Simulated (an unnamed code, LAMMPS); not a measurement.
# Molecular dynamics of glassy Na2Si4O9 (90 atoms), part 2 of 2

How do the atoms of glassy Na2Si4O9 (90 atoms) move, and what local order do they keep?

unnamed code; Kohn-Sham DFT, PBE, PAW (set soft_2), plane waves.

The cell: 12 Na, 54 O and 24 Si. The quench rate of 10 K/ps far exceeds what a furnace or splat quench reaches. The starting topology of bonds comes from the classical model. The Brillouin zone is sampled at Γ only, in a cell whose shortest periodic width is 11 Å.

So far, density (g/cm³): step 5 (distances and neighbours late in the run) 2.38.

## 6. Single point at the last frame

The last frame is solved once more, with the analyses that the dynamics left out.

Input file input.yaml:

```yaml
crystal:
  lattice:
    - [10.8166, 0.0, 0.0]
    - [0.0, 10.8166, 0.0]
    - [0.0, 0.0, 10.8166]
  atoms:
    - { symbol: Na, position: [0.69738, 0.03081, 0.48347] }
    - { symbol: Na, position: [0.95669, 0.76425, 0.86609] }
    - { symbol: Na, position: [0.48817, 0.92682, 0.06114] }
    - { symbol: Na, position: [0.33681, 0.2328, 0.94474] }
    - { symbol: Na, position: [0.39832, 0.0683, 0.28697] }
    - { symbol: Na, position: [0.29348, 0.8092, 0.26589] }
    - { symbol: Na, position: [0.94107, 0.04664, 0.68483] }
    - { symbol: Na, position: [0.5877, 0.82633, 0.35431] }
[... 78 atom lines left out ...]
    - { symbol: Si, position: [0.38899, 0.95874, 0.56143] }
    - { symbol: Si, position: [0.61497, 0.2202, 0.03416] }
    - { symbol: Si, position: [0.78376, 0.30386, 0.39058] }
    - { symbol: Si, position: [0.65167, 0.70045, 0.86545] }
kpoints:
  mp_grid: { grid: [1, 1, 1] }
hamiltonian:
  xc: pbe
scf:
  occupations: { method: gaussian, width: 0.025 }
output:
  forces: true
  stress: true
  populations: intrinsic
  dos:
    method: { smearing: { sigma: 0.08 } }
    de: 0.1
    projected: { site_lists: { Na: [Na], O: [O], Si: [Si] } }
  eigenvalues: true
  write_density: true
  write_potential: true
  volumetric_format: npy
  elf: true
```

Launch:

```
dft run input.yaml --threads 4 --pin off --max-ram 8192MiB --backend cpu --events-out ev --progress --plain --runs-dir out
```

Elapsed: 16 s, on 4 threads of Arm Neoverse V2, shared host; peak memory 1.5 GiB; 63 s of CPU time.

The program notes that the exchange-correlation potential is rough where the density is thin.

Numbers from this run:

```yaml
free_energy: -63829.1711 eV
free_energy_per_atom: -709.2130 eV/atom
scf_cycles: 9
pressure: 1.32 GPa
r_m_s_force_component: 0.7071 eV/Å
longest_force: 2.826 eV/Å
fermi_energy: 5.194 eV
spacing_of_highest_filled_and_lowest_empty_level: 2.723 eV
```

Neighbours are counted within 2.16 Å (O-Si), 3.08 Å (O-Na), the cutoffs taken from the dynamics.

Length of the force by element and coordination:

| element | coordination | atoms | mean length of the force (eV/Å) | spread | least | most |
| --- | --- | --- | --- | --- | --- | --- |
| Na | all | 12 | 0.479 | 0.329 | 0.0821 | 1.05 |
| Na | 3 | 1 | 0.123 | 0 | 0.123 | 0.123 |
| Na | 4 | 5 | 0.528 | 0.319 | 0.193 | 1.05 |
| Na | 5 | 3 | 0.411 | 0.269 | 0.0821 | 0.740 |
| Na | 6 | 1 | 1.05 | 0 | 1.05 | 1.05 |
| Na | 7 | 2 | 0.349 | 0.173 | 0.176 | 0.523 |
| O | all | 54 | 1.01 | 0.548 | 0.232 | 2.44 |
| O | 2 | 19 | 1.03 | 0.480 | 0.232 | 1.96 |
| O | 3 | 25 | 1.02 | 0.566 | 0.283 | 2.25 |
| O | 4 | 9 | 0.959 | 0.644 | 0.34 | 2.44 |
| O | 5 | 1 | 0.689 | 0 | 0.689 | 0.689 |
| Si | all | 24 | 1.46 | 0.592 | 0.433 | 2.83 |

Intrinsic-atomic-orbital charges by element and coordination:

| element | coordination | atoms | mean charge (e) | spread | least | most |
| --- | --- | --- | --- | --- | --- | --- |
| Na | all | 12 | 0.813 | 0.0133 | 0.793 | 0.835 |
| Na | 3 | 1 | 0.808 | 0 | 0.808 | 0.808 |
| Na | 4 | 5 | 0.813 | 0.0159 | 0.793 | 0.835 |
| Na | 5 | 3 | 0.813 | 0.0076 | 0.806 | 0.823 |
| Na | 6 | 1 | 0.810 | 0 | 0.810 | 0.810 |
| Na | 7 | 2 | 0.817 | 0.0178 | 0.799 | 0.834 |
| O | all | 54 | -0.933 | 0.0731 | -1.09 | -0.852 |
| O | 2 | 19 | -0.884 | 0.0148 | -0.904 | -0.852 |
| O | 3 | 25 | -0.933 | 0.0664 | -1.09 | -0.884 |
| O | 4 | 9 | -1.02 | 0.0685 | -1.09 | -0.910 |
| O | 5 | 1 | -1.06 | 0 | -1.06 | -1.06 |
| Si | all | 24 | 1.69 | 0.0548 | 1.54 | 1.77 |

Density of states as counts of states in windows of 1 eV (from the Fermi level), total and the larger projections:

| from (eV) | to (eV) | total | O p | Si p |
| --- | --- | --- | --- | --- |
| -10 | -9 | 21.0 | 15.6 | 3.5 |
| -9 | -8 | 25.8 | 19.8 | 5.0 |
| -8 | -7 | 15.6 | 12.2 | 2.2 |
| -7 | -6 | 43.0 | 36.2 | 3.6 |
| -6 | -5 | 58.1 | 52.3 | 2.6 |
| -5 | -4 | 64.2 | 59.8 | 1.7 |
| -4 | -3 | 34.5 | 32.6 | 0.8 |
| -3 | -2 | 26.9 | 25.2 | 0.8 |
| -2 | -1 | 4.7 | 4.5 | 0.1 |
| -1 | 1 | 0.0 | 0.0 | 0.0 |
| 1 | 2 | 2.0 | 0.1 | 0.0 |
| 2 | 3 | 4.7 | 0.5 | 0.7 |
| 3 | 4 | 11.8 | 1.2 | 2.3 |
| 4 | 5 | 26.6 | 2.9 | 8.7 |

The curve was stored every 0.10 eV, coarse against its broadening of 0.08 eV, so these counts are rough.

Between -26 and -10 eV lie 210 more states.

The stored curve holds about 504 of the 528 electrons; the rest, give or take the few that broadening carries across the Fermi level, lie in deeper levels below its range.

The levels nearest the highest filled one (over half full), pooled over k-points and spins:

| level less the highest filled one (eV) | occupation |
| --- | --- |
| -1.06 | 2 |
| -1.04 | 2 |
| -0.934 | 2 |
| -0.629 | 2 |
| -0.0905 | 2 |
| 0 | 2 |
| 2.72 | 0 |
| 4.20 | 0 |
| 4.29 | 0 |
| 4.41 | 0 |
| 4.69 | 0 |
| 4.75 | 0 |

Valence density in the bc plane at fractional x = 0.060, with atoms of Na and O and Si within 0.2 Å of it. It is the smooth field of the valence electrons, not physical close to the nuclei.

Values in units of 1e0 e/Å³, 13 rows by 16 columns, each cell a mean:
```
0.1 0.0 0.0 0.0 0.0 0.1 0.1 0.3 0.7 0.5 0.1 0.0 0.0 0.0 0.0 0.1
0.1 0.0 0.0 0.0 0.1 0.2 0.3 0.2 0.5 0.9 0.3 0.1 0.0 0.1 0.3 0.2
0.2 0.3 0.5 0.2 0.1 0.2 0.2 0.2 1.4 5.3 1.8 0.1 0.1 0.8 4.1 1.8
0.2 0.9 2.1 0.5 0.3 1.0 0.8 0.1 0.4 1.4 0.5 0.1 0.0 0.4 2.0 0.9
0.1 0.2 0.3 0.1 0.5 4.2 3.8 0.4 0.1 0.0 0.0 0.0 0.0 0.0 0.1 0.1
1.8 0.2 0.0 0.0 0.1 0.7 0.8 0.4 0.3 0.1 0.0 0.1 0.1 0.1 0.4 2.2
2.9 0.3 1.9 1.2 0.0 0.1 0.2 1.3 2.6 0.5 0.1 0.4 0.6 0.3 0.7 3.7
0.2 0.3 8.1 5.0 0.1 0.0 0.1 0.7 1.6 0.5 0.2 0.3 0.4 0.3 0.4 0.5
0.0 0.0 0.2 0.2 0.1 0.2 0.1 0.1 0.1 0.2 0.3 0.1 0.2 1.7 3.3 0.6
0.0 0.0 0.0 0.1 0.9 3.7 1.3 0.1 0.1 0.4 1.0 0.3 0.2 1.9 3.7 0.7
0.1 0.0 0.0 0.1 0.8 3.2 1.2 0.1 0.1 0.3 0.6 0.3 0.2 0.3 0.4 0.3
2.4 0.2 0.0 0.0 0.1 0.2 0.1 0.1 0.4 0.5 0.3 0.5 0.7 0.3 0.5 2.7
2.7 0.2 0.0 0.0 0.0 0.0 0.0 0.3 1.5 1.4 0.3 0.2 0.2 0.1 0.3 3.0
```
Columns run along b (10.8 Å), rows up along c (10.8 Å). Atoms in or near the plane, at fractional coordinates: Na at (0.17, 0.43), O at (0.59, 0.79), O at (0.91, 0.78), O at (0.88, 0.30), O at (0.34, 0.23), O at (0.99, 0.52), O at (0.99, 0.06), O at (0.36, 0.65), Si at (0.87, 0.44), Si at (0.48, 0.89).

Electrostatic potential energy in the bc plane at fractional x = 0.060, with atoms of Na and O and Si within 0.2 Å of it. With pseudopotentials it is smooth inside the atoms' cores, unlike the true potential.

Ten even steps from '0' (-45 eV) to '9' (10 eV), each cell a mean:
```
999999999999876678999999999999
999999999998620148999999999999
999999999998500027999999999999
999999999998731145689999999899
999999998899877740159999984238
998767988889999952269999983138
998546887777999998899999997679
999878988621599999999999999999
999999998500389999999999999999
999999999854677899999999999999
379999999998656789999999988862
159988889998765579999998755630
589742589999874138999987400144
999600179999996458888987300058
999742589999999988888998632479
999988899999999998888999853489
999999999999999999889999830159
999999998424999999878999941279
999999997202899987667899986678
999999999646999974125899875568
899999999999999861003788876567
269999999999999873114788988741
059999999999999855667899999840
589999999999998745899999999985
```
Columns run along b (10.8 Å; values clipped at the 3rd and 97th percentile), rows up along c (10.8 Å). Atoms in or near the plane, at fractional coordinates: Na at (0.17, 0.43), O at (0.59, 0.79), O at (0.91, 0.78), O at (0.88, 0.30), O at (0.34, 0.23), O at (0.99, 0.52), O at (0.99, 0.06), O at (0.36, 0.65), Si at (0.87, 0.44), Si at (0.48, 0.89).

Mean intrinsic-atomic-orbital charges: Na +0.81, O -0.93, Si +1.69 e.

Local excerpt of 8 atoms (numbers count through the whole input) about Na2, one of the 12 Na atoms; x, y, z are measured from there.

| atom | x | y | z | distance (Å) | bonds | intrinsic-atomic-orbital charge (e) | Fx | Fy | Fz (eV/Å) |
| --- | --- | --- | --- | --- | --- | --- | --- | --- | --- |
| Na2 | 0.00 | 0.00 | 0.00 | 0.00 | 4 | 0.80 | -0.27 | 0.11 | -0.07 |
| O23 | 1.30 | 1.54 | -0.97 | 2.24 | 4 | -1.09 | -1.57 | -1.83 | 0.39 |
| O17 | 1.16 | -1.88 | -0.83 | 2.37 | 3 | -1.06 | -0.05 | 0.16 | -0.23 |
| O31 | -2.29 | 0.51 | -0.31 | 2.37 | 3 | -1.05 | -0.24 | -0.25 | 0.09 |
| O52 | 0.34 | -0.02 | 2.50 | 2.52 | 3 | -0.90 | -0.47 | -0.07 | -0.24 |
| Na12 | 2.41 | -0.37 | -1.84 | 3.05 | 4 | 0.83 | -0.02 | 0.19 | -0.05 |
| Si73 | 1.14 | -3.02 | 0.25 | 3.24 | 4 | 1.64 | 0.03 | -0.46 | 0.09 |
| O63 | 1.67 | -2.33 | 1.70 | 3.34 | 2 | -0.85 | -1.11 | 0.25 | 0.42 |

The column of bonds counts only the pairs O-Si within 2.16 Å, O-Na within 3.08 Å; other neighbours, such as metal atoms beside each other in a compound, aren't counted, and periodic images can show an atom twice.

## 7. Outcome

```yaml
mean_temperature_second_half: 347 K
temperature_swing_second_half: 24.35 K
mean_pressure_second_half: 0.8682 GPa
free_energy_per_atom: -709.2130 eV/atom
pressure: 1.32 GPa
r_m_s_force_component: 0.7071 eV/Å
spacing_of_highest_filled_and_lowest_empty_level: 2.723 eV
wall_time_of_the_3_dft_runs: 38 min
```

In words: Over the second half of 318 fs the temperature averages 347 K with swings of 24 K r.m.s. The mean temperature of 347 K lies well off the 300 K of the input, so the thermostat hasn't yet brought the run to equilibrium. The count of bonds goes from 155 in the first frame to 154 in the last, by one set of cutoffs: 14 pairs passed out of them and 13 came within. The run spans 0.32 ps, too short for its means to be equilibrium values. With the cutoffs above, 42 % of Na atoms have 4, 46 % of O atoms have 3 and all Si atoms have 4 bonded neighbours. 78 % of the oxygens bridge two formers (Si) and 22 % are non-bridging.

Between filled and empty levels lie 2.72 eV (at Γ alone); a semilocal functional tends to put such gaps too low. In a disordered cell it changes from sample to sample, and tail or defect levels can set it.

What to keep in mind: The network of bonds at the start is that of the classical potential that made the cell; in DFT 14 of its 155 bonded pairs passed out of the cutoffs and 13 came within them. The stress is far from hydrostatic: its diagonal is 2.0, -1.8, 3.7 GPa, compression counted positive. The pressure of a single frame lacks the kinetic term, about 0.34 GPa here.

Calculation beside experiment:

| quantity | measured | this cell | difference | method of the measurement |
| --- | --- | --- | --- | --- |
| nearest Na–O distance | 2.425 Å | 2.28 Å | -6.0 % | neutron diffraction |
| nearest Si–Na distance | 3.8 Å | 3.38 Å | -11.1 % | Na K-edge XAFS |
| nearest Na–Na distance | 3.2 Å | 3.35 Å | +4.7 % | Na K-edge XAFS |

The cell differs from the measured distances by up to 11.1 %. Distances of this cell are positions of the first main peak of g(r), or bond means where the peak is narrow; means over all bonds within a cutoff lie farther out for broad shells. The network comes from the model that made the cell; in DFT 14 of its 155 bonded pairs passed out of the cutoffs and 13 came within them.

[Logs are printed without paths, hosts, clocks, repeated set-up lines and the standing remarks that a program may print on its own settings, such as how far it seeks lower states.]

[Hosts, paths, dates, database ids (printed as entryN), source tags and the programs' standing remarks are cut or masked in the printed files.]
